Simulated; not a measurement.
# Generalised stacking fault on (110) of a KCl-RbCl solid solution (80 atoms): geometry optimisation

Aim: bring generalised stacking fault on (110) of a KCl-RbCl solid solution (80 atoms) to a nearby minimum of the energy and see what moves.

Program: an electronic-structure code. Level of theory: Kohn-Sham DFT, LDA, PAW (set soft_2), plane waves. Results are calculated unless marked as measured.

**1. The structure**

The cell holds 80 atoms: 13 Rb, 40 Cl and 27 K. Cell: a = 7.339 Å, b = 10.379 Å, c = 26.065 Å, α = 90.0°, β = 88.0°, γ = 90.0°. It derives from KCl and RbCl. CsCl-type KCl lattice (a = 3.6697 Å, the value set for the mixture), cell with z along [110], 2 x 2 x 5 periods; the third cell vector is tilted by 0.250 of [001] and lengthened by 0.1 Å, so the cell holds one fault; displaced by a Gaussian of 0.01 Å; 13 of 40 K sites given to Rb at random (lattice constant by Vegard's rule between KCl and RbCl).

Limits known from the start: Atoms were free to move along the slip, so the relaxation can undo part or all of it. The host structure and its lattice constant were typed by rule, without a check against the phase diagram.

**2. Single point at the start**

The forces at the start show how far the geometry lies from a minimum of this functional.

File input.yaml:

```yaml
crystal:
  lattice:
    - [7.3394, 0.0, 0.0]
    - [0.0, 10.37948, 0.0]
    - [0.91742, 0.0, 26.0487]
  atoms:
    - { symbol: Rb, position: [0.8747, 0.00092, 0.99566] }
    - { symbol: Cl, position: [0.23697, 0.00062, 0.09925] }
    - { symbol: K, position: [0.3761, 0.99894, 0.99608] }
    - { symbol: Cl, position: [0.73896, 0.9991, 0.09992] }
    - { symbol: K, position: [0.87316, 0.49869, 0.99572] }
    - { symbol: Cl, position: [0.23907, 0.49817, 0.09923] }
    - { symbol: K, position: [0.37297, 0.49943, 0.99551] }
    - { symbol: Cl, position: [0.74056, 0.49891, 0.09929] }
    - { symbol: K, position: [0.98905, 0.25071, 0.09866] }
    - { symbol: Cl, position: [0.22637, 0.24935, 0.19882] }
    - { symbol: Rb, position: [0.4876, 0.24975, 0.0991] }
    - { symbol: Cl, position: [0.7267, 0.24953, 0.19853] }
    - { symbol: K, position: [0.97715, 0.99888, 0.19899] }
    - { symbol: Cl, position: [0.21337, 0.00132, 0.29812] }
    - { symbol: Rb, position: [0.47496, 0.00078, 0.19902] }
    - { symbol: Cl, position: [0.71308, 0.99887, 0.29884] }
    - { symbol: K, position: [0.98623, 0.74814, 0.09963] }
    - { symbol: Cl, position: [0.2241, 0.75033, 0.19914] }
    - { symbol: K, position: [0.48904, 0.75142, 0.09866] }
    - { symbol: Cl, position: [0.72631, 0.74958, 0.1989] }
    - { symbol: K, position: [0.9749, 0.50196, 0.19937] }
    - { symbol: Cl, position: [0.21246, 0.49997, 0.29846] }
    - { symbol: K, position: [0.47512, 0.50155, 0.19845] }
    - { symbol: Cl, position: [0.71347, 0.49973, 0.29901] }
    - { symbol: K, position: [0.96106, 0.24855, 0.29879] }
    - { symbol: Cl, position: [0.19967, 0.25023, 0.39814] }
    - { symbol: K, position: [0.46395, 0.24952, 0.29866] }
    - { symbol: Cl, position: [0.69783, 0.25172, 0.39778] }
    - { symbol: Rb, position: [0.94756, 0.99859, 0.39799] }
    - { symbol: Cl, position: [0.18756, 0.00269, 0.49788] }
    - { symbol: Rb, position: [0.44716, 0.00218, 0.39826] }
    - { symbol: Cl, position: [0.68814, 0.99894, 0.49801] }
    - { symbol: K, position: [0.96262, 0.74991, 0.29759] }
    - { symbol: Cl, position: [0.19848, 0.75149, 0.3978] }
    - { symbol: Rb, position: [0.46271, 0.75012, 0.2985] }
    - { symbol: Cl, position: [0.70054, 0.7496, 0.39834] }
    - { symbol: K, position: [0.95082, 0.50076, 0.39757] }
    - { symbol: Cl, position: [0.18515, 0.49905, 0.49769] }
    - { symbol: K, position: [0.45105, 0.49924, 0.39807] }
    - { symbol: Cl, position: [0.68695, 0.50026, 0.49752] }
    - { symbol: Rb, position: [0.9381, 0.24981, 0.49807] }
    - { symbol: Cl, position: [0.17399, 0.24918, 0.5978] }
    - { symbol: K, position: [0.4385, 0.25017, 0.49754] }
    - { symbol: Cl, position: [0.67638, 0.24835, 0.59776] }
    - { symbol: K, position: [0.92611, 0.99892, 0.59714] }
    - { symbol: Cl, position: [0.16455, 0.99979, 0.6969] }
    - { symbol: K, position: [0.42877, 0.99889, 0.59774] }
    - { symbol: Cl, position: [0.66117, 0.00089, 0.6967] }
    - { symbol: K, position: [0.93954, 0.75044, 0.49765] }
    - { symbol: Cl, position: [0.17488, 0.74896, 0.59783] }
    - { symbol: K, position: [0.44044, 0.75048, 0.49779] }
    - { symbol: Cl, position: [0.67466, 0.74877, 0.59786] }
    - { symbol: K, position: [0.92505, 0.49884, 0.59711] }
    - { symbol: Cl, position: [0.16258, 0.4991, 0.69631] }
    - { symbol: Rb, position: [0.42547, 0.49942, 0.59705] }
    - { symbol: Cl, position: [0.66205, 0.50057, 0.69699] }
    - { symbol: Rb, position: [0.91351, 0.25001, 0.69702] }
    - { symbol: Cl, position: [0.14854, 0.24898, 0.79682] }
    - { symbol: K, position: [0.41271, 0.24964, 0.69698] }
    - { symbol: Cl, position: [0.65173, 0.25107, 0.79683] }
    - { symbol: K, position: [0.9016, 0.00029, 0.79629] }
    - { symbol: Cl, position: [0.13722, 0.9996, 0.89657] }
    - { symbol: K, position: [0.40171, 0.00109, 0.79594] }
    - { symbol: Cl, position: [0.63876, 0.00119, 0.896] }
    - { symbol: Rb, position: [0.91095, 0.74889, 0.69675] }
    - { symbol: Cl, position: [0.14732, 0.74988, 0.79577] }
    - { symbol: K, position: [0.41502, 0.74961, 0.69764] }
    - { symbol: Cl, position: [0.65083, 0.74917, 0.79655] }
    - { symbol: Rb, position: [0.89949, 0.50013, 0.79658] }
    - { symbol: Cl, position: [0.13974, 0.50137, 0.89549] }
    - { symbol: Rb, position: [0.40198, 0.50019, 0.79643] }
    - { symbol: Cl, position: [0.64002, 0.49923, 0.89666] }
    - { symbol: K, position: [0.88626, 0.24854, 0.89646] }
    - { symbol: Cl, position: [0.12647, 0.24951, 0.99587] }
    - { symbol: K, position: [0.38903, 0.24925, 0.89615] }
    - { symbol: Cl, position: [0.62466, 0.2492, 0.99604] }
    - { symbol: K, position: [0.88897, 0.74971, 0.89558] }
    - { symbol: Cl, position: [0.12453, 0.74949, 0.99572] }
    - { symbol: Rb, position: [0.38957, 0.75033, 0.89632] }
    - { symbol: Cl, position: [0.62783, 0.75161, 0.99571] }
kpoints:
  mp_grid: { grid: [2, 1, 1] }
hamiltonian:
  xc: lda
scf:
  occupations: { method: fermi_dirac, width: 0.025 }
output:
  forces: true
  stress: true
  populations: true
  dos:
    method: { smearing: { sigma: 0.08 } }
    de: 0.1
    projected: { site_lists: { Cl: [Cl], K: [K], Rb: [Rb] } }
  eigenvalues: true
```

Run with:

```sh
> dft run input.yaml --threads 8 --pin off --max-ram 15872MiB --backend cpu --events-out ev --progress --plain --runs-dir out
```

Output:

```text
Engine: dft, aarch64-unknown-linux-gnu
Pseudopotentials: kind: paw
Pseudopotential: Rb, paw, valence charge 9, recommended cutoff 420 eV (normal), Rb.paw
Pseudopotential: Cl, paw, valence charge 7, recommended cutoff 420 eV (normal), Cl.paw
Pseudopotential: K, paw, valence charge 9, recommended cutoff 420 eV (normal), K.paw
[... 3 lines on functional and potentials left out ...]
Crystal: 80 atoms, lattice volume = 1984.368 Å³
Basis set: ecut = 420 eV, 38809 PW (Γ)
Bands: 400, of which v1, the nominal top of the filled ones, is band 320 counted from 1 (319 counted from 0)
Symmetry: 1 space group operations
Space group: P1 (ITA 1), of the structure as read, at distance tolerance 1.3e-4 Å
k-points: 2
[... 10 lines on functional and potentials left out ...]
Initial density: superposition of atomic densities (neutral atoms: chi_scale 0, normalization atom), corrected by the library's trained network
Initial wavefunctions: pseudopotential atomic-orbital guess
Functional: x = slater, c = lda
SCF iter   1: F=—  HF=-123536.983610 eV  |F-HF|=—  |Δ(HF+E_count)|=         —  Δρ=7.12e-3  dr2=9.89e-1  ethr=1.77e-3  ⟨swp⟩=12.0  Hψ=4484  notcnv=0  defer=43
preconditioner: auto → Resta (q_TF=auto, 2.259 Å⁻¹)  ε∞=3.0  [insulator: Δε(μ)=4.992 eV  Ē_g=13.896 eV  σ=0.025 eV  W_gap=1.00  n_scr=398 (ndim 8)  ℏωp=19.7 eV  f_vac=0.000  D(μ)=0.00/eV (n_scr^D=0)  ε∞_Penn≈3.0]
SCF iter   2: F=—  HF=-123536.689700 eV  |F-HF|=—  |Δ(HF+E_count)|=   2.94e-1  Δρ=3.52e-3  dr2=1.80e-1  ethr=1.54e-4  ⟨swp⟩=2.0  Hψ=1153  notcnv=0  defer=147
SCF iter   3: F=—  HF=-123536.642123 eV  |F-HF|=—  |Δ(HF+E_count)|=   4.76e-2  Δρ=6.92e-4  dr2=7.77e-3  ethr=2.81e-5  ⟨swp⟩=2.0  Hψ=813  notcnv=0  defer=148
SCF iter   4: F=—  HF=-123536.641435 eV  |F-HF|=—  |Δ(HF+E_count)|=   6.88e-4  Δρ=9.57e-5  dr2=1.19e-4  ethr=1.21e-6  ⟨swp⟩=3.0  Hψ=1288  notcnv=0  defer=148
SCF iter   5: F=—  HF=-123536.641492 eV  |F-HF|=—  |Δ(HF+E_count)|=   5.76e-5  Δρ=1.82e-5  dr2=6.14e-6  ethr=1.86e-8  ⟨swp⟩=3.0  Hψ=1449  notcnv=0  defer=148
SCF iter   6: F=—  HF=-123536.640158 eV  |F-HF|=—  |Δ(HF+E_count)|=   1.33e-3  Δρ=3.89e-6  dr2=3.19e-7  ethr=9.59e-10  ⟨swp⟩=2.0  Hψ=1280  notcnv=0  defer=148
SCF iter   7: F=-123536.640158 eV  HF=-123536.640158 eV  |F-HF|=4.85e-9  |Δ(HF+E_count)|=   5.46e-8  Δρ=9.21e-7  dr2=2.03e-8  ethr=1.56e-11  ⟨swp⟩=15.0  Hψ=4371  notcnv=0
SCF 1 converged in 7 iterations: F = -123536.640158 eV  dr2 = 2.03e-8
  greatest PAW one-centre occupation: 0.985 electrons in one spin orbital (limit 2), on the K atom at site 8 (counted from 0), in its partial waves of l = 0
SCF converged after 7 iterations
Free energy (F): -123536.640158 eV
Harris-Foulkes:  -123536.640158 eV  (|F-HF|=4.85e-9)
Internal energy: -123536.640158 eV  (E = F + TS)
E sigma→0 (E₀):  -123536.640158 eV
Fermi energy:    5.963180 eV
--- Per-component energies (eV) ---
  E_band       = -3623.908287
  E_kinetic    = 15879.568812
  E_local      = -27268.271914  (includes V_loc(G=0)·N_el)
  E_nonlocal   = 3933.943812
  E_hartree    = 8108.142328
  E_xc         = -9556.150553
  E_vxc        = -11113.759465  (∫ρ·V_xc dr)
  E_paw        = -77871.101374  (= ΣΔE_a)
  E_vpaw       = -1271.671032  (= ΣTr[D̂ρ^β])
  E_aug_tail   = 0.003839  (compensation charges beyond the density's cutoff)
  E_ewald      = -36780.873644
  E_core_change = 18.098538  (= ΣΔE_core)
  E_smearing   = -0.000000  (= −TS)
  E_closure    = -0.000000  (closes the sum)
  Σ components = -123536.640158   (vs F -123536.640158, Δ=0.00e0)
--- Forces (eV/Å), atoms counted from 1 ---
  atom   1  Rb     0.23817033    -0.02688557    -0.44720747
  atom   2  Cl    -0.24730224    -0.14629984     0.14847162
  atom   3  K      0.06169651     0.00745565    -0.32534962
  atom   4  Cl    -0.09557659    -0.09423295     0.48677231
  atom   5  K      0.12259531     0.02447063    -0.34317470
  atom   6  Cl    -0.17658996     0.17376874     0.27122227
  atom   7  K      0.09600762     0.01684473    -0.31669355
  atom   8  Cl    -0.06756266     0.12340984     0.26815843
  atom   9  K     -0.10127953    -0.01066391     0.39569638
  atom  10  Cl    -0.18446347     0.14191691     0.12336160
  atom  11  Rb    -0.20916866    -0.00166055     0.55963370
  atom  12  Cl     0.13963559     0.12547062     0.12465558
  atom  13  K     -0.02215657     0.04150506    -0.01366926
  atom  14  Cl    -0.17065078     0.07661315    -0.07097254
[...]
atom  79  Rb    -0.02545261     0.01532525    -0.01616264
  atom  80  Cl     0.07400496    -0.13838720    -0.16182043
  max |Σ_I F_I| component: 1.94e-5 eV/Å
--- Stress (GPa, compression-positive) ---
        0.788499       0.007694      -0.260759
        0.007694       0.382504      -0.001530
       -0.260759      -0.001530       1.092650
  P = ⅓ Tr σ = 0.7546 GPa (7.546 kbar)
--- Band table (eV) ---
  k-point 0: bands = ["-24.1107", "-24.1062", "-24.1054", "-24.1019", [... 384 levels ...], "11.4544", "11.4652", "11.5125", "11.5363", "11.5781", "11.6117", "11.6425", "11.6824", "11.6933", "11.7285", "11.7363", "11.7438"]
  k-point 1: bands = ["-24.1096", "-24.1037", "-24.1020", "-24.0972", [... 384 levels ...], "11.5154", "11.5623", "11.5869", "11.6060", "11.6173", "11.6309", "11.6425", "11.6657", "11.6889", "11.7098", "11.7201", "11.7453"]
--- Löwdin populations: 80 sites ---
  site symbol       q [e]
     0     Rb      8.2070
     1     Cl      7.6740
     2      K      8.2635
[...]
79     Cl      7.6741
  spilling = 0.005079 (of n_electrons = 640.000000)
```

The job ended after 40 s (8 threads of Arm Neoverse V2, shared host; peak memory 6.6 GiB; 5.1 min of CPU time).

The column dr2 measures how far the density is from self-consistency, as an energy; F and HF (Harris–Foulkes) agree once it is small.

Numbers from this run:

| Quantity | Value |
| --- | --- |
| free energy | -123536.6402 eV |
| free energy per atom | -1544.2080 eV/atom |
| SCF cycles | 7 |
| pressure | 0.7546 GPa |
| r.m.s. force component | 0.131 eV/Å |
| longest force | 0.7326 eV/Å |
| Fermi energy | 5.963 eV |
| gap (highest filled to lowest empty level) | 5.112 eV |
| spilling of the projection | 0.005079 |

The r.m.s. force component of 0.13 eV/Å and the pressure of 0.75 GPa set the starting point.

Neighbours are counted within 3.58 Å (Cl-K), 3.58 Å (Cl-Rb).

Length of the force by element and coordination:

```
element  coordination  atoms  mean length of the force (eV/Å)  spread   least    most
     Cl           all     40                            0.234   0.114   0.104   0.733
     Cl             7      8                            0.382   0.158   0.215   0.733
     Cl             8     32                            0.197  0.0567   0.104   0.299
      K           all     27                            0.106   0.131  0.0088   0.409
      K             7      6                            0.346  0.0404   0.277   0.409
      K             8     21                           0.0369   0.017  0.0088  0.0752
     Rb           all     13                            0.121   0.185  0.0186   0.597
     Rb             7      2                            0.552   0.045   0.507   0.597
     Rb             8     11                           0.0421  0.0152  0.0186  0.0625
```

[end of part 1 of 3]

[Logs are printed without paths, hosts, clocks, repeated set-up lines and the standing remarks that a program may print on its own settings, such as how far it seeks lower states.]

[Hosts, paths, dates, database ids (printed as entryN), source tags and the programs' standing remarks are cut or masked in the printed files.]
